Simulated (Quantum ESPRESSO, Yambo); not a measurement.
A series of runs on PtSe2 (1T monolayer).

The cell holds 3 atoms: 1 Pt and 2 Se. Its edges and angles: a = 3.751 Å, b = 3.751 Å, c = 15.000 Å, α = 90.0°, β = 90.0°, γ = 120.0°. Vacuum lies along c.

```
Pt Se
1.0
     3.75121    0.00000    0.00000
    -1.87560    3.24864    0.00000
     0.00000    0.00000   15.00000
Pt Se
1 2
Direct
  0.00000 0.00000 0.50000
  0.33333 0.66667 0.58698
  0.66667 0.33333 0.41302
```

The structure was relaxed with PBE. The runs that relaxed it are not among those shown. Spin-orbit coupling is left out unless a run names it.

Binding of the lowest exciton below the direct gap on several meshes. Program: Yambo 5.3.0.

| run | 100 / in-plane k points | binding (eV) |
| --- | --- | --- |
| 18×18×1 | 0.3086 | 0.535 |
| 15×15×1 | 0.4444 | 0.588 |
| 12×12×1 | 0.6944 | 0.631 |
| 6×6×1 | 2.778 | 0.805 |

Q: Fit the values against 100 / in-plane k points by a straight line and predict the withheld run, 9×9×1 (100 / in-plane k points = 1.235). How good is the prediction?

Least squares: the means are x = 1.056 and y = 0.640 eV; Σ(x − x̄)(y − ȳ) = 0.3979 and Σ(x − x̄)² = 4.028, so the slope is 0.09878.

binding: 0.535 +0.0988 x eV, with an r.m.s. residual of 0.021 eV. It predicts 0.657 eV; the run gave 0.648 eV, a miss of −0.009 eV, 3 % of the range of the series. The prediction is good.

With all rows in place the slope between neighbours lies between +0.03215 and +0.3901, so the series is no line and its intercept is not to be trusted; the two rows nearest to it give 0.414 eV.

Limits: not at the basis limit; no spin polarisation; d states lean on the start; no spin-orbit coupling.

Measured cost of this study's runs, whether or not they are used above (PBE, PtSe2, 3 atoms, cutoff 104 Ry), on shared hosts:

| program | run | k-mesh | bands | hardware | wall time |
| --- | --- | --- | --- | --- | --- |
| Quantum ESPRESSO's pw.x | SCF | 9×9×1 | – | 8 MPI ranks of Arm Neoverse V1 | 42 s |
| Quantum ESPRESSO's pw.x | states at fixed density | 9×9×1 | 54 | 8 MPI ranks of Arm Neoverse V1 | 12 s |
| Quantum ESPRESSO's pw.x | states at fixed density | 12×12×1 | 54 | 8 MPI ranks of Arm Neoverse V1 | 17 s |
| Quantum ESPRESSO's pw.x | states at fixed density | 15×15×1 | 54 | 8 MPI ranks of Arm Neoverse V1 | 26 s |
| Quantum ESPRESSO's pw.x | states at fixed density | 18×18×1 | 54 | 8 MPI ranks of Arm Neoverse V1 | 34 s |

Each time is that of one step. Some steps read the files of earlier runs, which need not all be listed here.

[Paths, hosts, dates, memory and timing lines, banners, echoed tables and standing remarks are left out of the program output.]

[Logs are printed without paths, hosts, clocks, repeated set-up lines and the standing remarks that a program may print on its own settings, such as how far it seeks lower states.]

[Runs of the session that timed out or met a known fault of the program may be left out.]

[Hosts, paths, dates, database ids (printed as entryN), source tags and the programs' standing remarks are cut or masked in the printed files.]

[This study's Quantum ESPRESSO runs used version 7.5.]
